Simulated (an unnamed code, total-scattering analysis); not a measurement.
## Total scattering from aqueous ZnCl2 at 380 K

The model: ab initio molecular dynamics with the unnamed code (revPBE-D3(BJ), plane waves, PAW default files, Langevin thermostat, no spin, fixed volume, H with the mass of D). The average runs over 0.47 ps of 96 atoms, so shells between rare elements are rough. Mean temperature 397 K, largest m.s.d. 1.16 Å², energy drift -2 meV an atom (last third less first, no steady trend), Langevin friction 10 ps⁻¹; the first quarter of the run is discarded. Preparation: last frame of a classical run of this cell, a melt at this density, then 0.3 ps at 380 K with a cheaper basis and a friction of 10 ps⁻¹ (mean temperature of the first stage 391 K), too short to forget the start in full. So short a stretch relaxes bonds and nearest shells but still remembers its start. The density is set to 1.330 g/cm³. Composition: 30 H2O, 2 Zn2+ and 4 Cl-; O 31.2, H 62.5, Zn 2.1, Cl 4.2 atom %. Production: 158 frames 0.003 ps apart at 380 K, fixed volume (mean pressure 0.6 GPa).

S(Q) is the Faber–Ziman total, Σ ci cj fi fj (Sij − 1)/⟨f⟩² + 1. Below 4 Å⁻¹ the partials are summed on the cell's own reciprocal vectors (from 0.62 Å⁻¹) and folded with a Gaussian of σ = 0.14 Å⁻¹; above it they are transforms of g(r) out to 6.8 Å, tapered over the last 40 %. The fold lowers sharp peaks, and with so few vectors their positions are good to about 0.1 Å⁻¹. X-rays take neutral-atom form factors, neutrons coherent lengths (O 5.8037, H 6.6681, Zn 5.68, Cl 9.5792 fm). Hydrogen is taken as deuterium. G(r) = 4πrρ₀[g(r) − 1] carries the resolution of a Lorch-windowed transform up to 20 Å⁻¹. The patterns are simulated, not measured. The cell is small: beyond half the box only the part of each shell inside it is counted, and low-Q values rest on few vectors.

Predict the maxima of S(Q) and G(r), and the first shells.

Density 1.330 g/cm³, ρ₀ = 0.0946 Å⁻³. Mean square displacements over the run: O 0.51, H 1.16, Zn 0.27, Cl 0.31 Å² (damped by the Langevin friction of 10 ps⁻¹); the sample is a liquid as far as so short a run tells.

Maxima of S(Q), Q in Å⁻¹ (height): X-ray: 2.60 (1.58), 3.40 (1.43), 6.17 (1.37), 9.08 (1.13), 11.87 (1.06); neutron: 2.05 (1.64), 8.31 (1.15), 14.19 (1.07), 21.02 (1.05).

```csv
Q (Å⁻¹),X-ray,neutron
0.80,0.00,0.27
1.05,-0.16,0.24
1.30,-0.03,0.40
1.55,0.11,0.69
1.80,0.38,1.40
2.05,0.50,1.63
2.30,0.91,1.60
2.55,1.53,1.52
2.80,1.39,1.07
3.05,1.11,0.78
3.30,1.34,0.81
3.55,1.27,0.84
3.80,1.11,0.84
4.05,0.98,0.86
4.30,0.94,0.84
4.55,0.87,0.81
4.80,0.73,0.80
5.05,0.59,0.81
5.30,0.63,0.85
5.55,0.89,0.89
5.80,1.19,0.92
6.05,1.35,0.95
6.30,1.35,0.97
6.55,1.24,1.00
6.80,1.05,1.03
7.05,0.85,1.04
7.30,0.73,1.06
7.55,0.79,1.09
7.80,0.92,1.12
8.05,1.02,1.14
8.30,1.04,1.15
8.55,1.05,1.14
8.80,1.09,1.12
9.05,1.13,1.10
9.30,1.10,1.07
9.55,1.01,1.04
9.80,0.94,0.99
10.05,0.92,0.95
10.30,0.94,0.91
10.55,0.96,0.89
10.80,0.97,0.87
11.05,0.98,0.87
11.30,1.00,0.88
11.55,1.04,0.89
11.80,1.06,0.92
```

Maxima of G(r), r in Å (Å⁻²): X-ray: 2.30 (3.09), 3.25 (1.59), 4.30 (0.53), 4.89 (0.35), 5.70 (1.44); neutron: 0.98 (3.07), 1.55 (-0.22), 3.41 (0.92).

| pair | first peak (Å) | g there | first minimum (Å) | g there | neighbours | kind | X-ray weight (f = Z) | neutron weight |
| --- | --- | --- | --- | --- | --- | --- | --- | --- |
| O–H | 0.98 | 29.0 | 1.26 | 0.00 | 2.0 H per O, 1.0 O per H | within molecules | 0.16 | 0.36 |
| H–H | 1.55 | 3.4 | 1.82 | 0.14 | 1.0 | within molecules | 0.02 | 0.41 |
| O–Zn | 2.10 | 8.5 | 2.68 | 0.02 | 0.3 Zn per O, 4.5 O per Zn | between molecules | 0.16 | 0.01 |
| H–Cl | 2.28 | 2.0 | 2.88 | 0.61 | 0.3 Cl per H, 4.7 H per Cl | between molecules | 0.04 | 0.08 |
| Zn–Cl | 2.33 | 27.2 | 2.98 | 0.00 | 1.5 Cl per Zn, 0.8 Zn per Cl | between molecules | 0.04 | 0.00 |
| O–O | 2.73 | 2.3 | 3.58 | 0.97 | 5.3 | between molecules | 0.31 | 0.08 |
| O–Cl | 3.22 | 4.2 | 4.02 | 0.44 | 1.1 Cl per O, 8.5 O per Cl | between molecules | 0.18 | 0.03 |

Distances within molecules give the sharpest pair functions, and with hydrogen they rule the neutron S(Q) at high Q: O–H 0.98 Å and H–H 1.55 Å (first peaks only). Between molecules or ions, shells with a clear end include O–Zn at 2.10 Å (0.3 Zn per O, 4.5 O per Zn) and Zn–Cl at 2.33 Å (1.5 Cl per Zn, 0.8 Zn per Cl). Zn holds 4.5 O and 1.5 Cl in its first shell, 6.0 in all; contact pairs exchange slowly and may come from the start. On the last frame 80 % of the H on O, N or F point at an acceptor of another molecule or at an anion within hydrogen-bond range (2.35 Å to O, N, F; 2.85 Å to Cl, Br, I).

Measured cost of this study's runs, whether or not they are used above (unnamed code, revPBE-D3(BJ), ZnH30Cl2O15, 96 atoms, k-mesh 1×1×1), all on 4 threads of Arm Neoverse V1, shared host:

| run | cutoff | wall time |
| --- | --- | --- |
| dynamics stopped short of 324 steps | 320 eV | 17 min |
| dynamics of 630 steps | 420 eV | 52 min |

[Logs are printed without paths, hosts, clocks, repeated set-up lines and the standing remarks that a program may print on its own settings, such as how far it seeks lower states.]
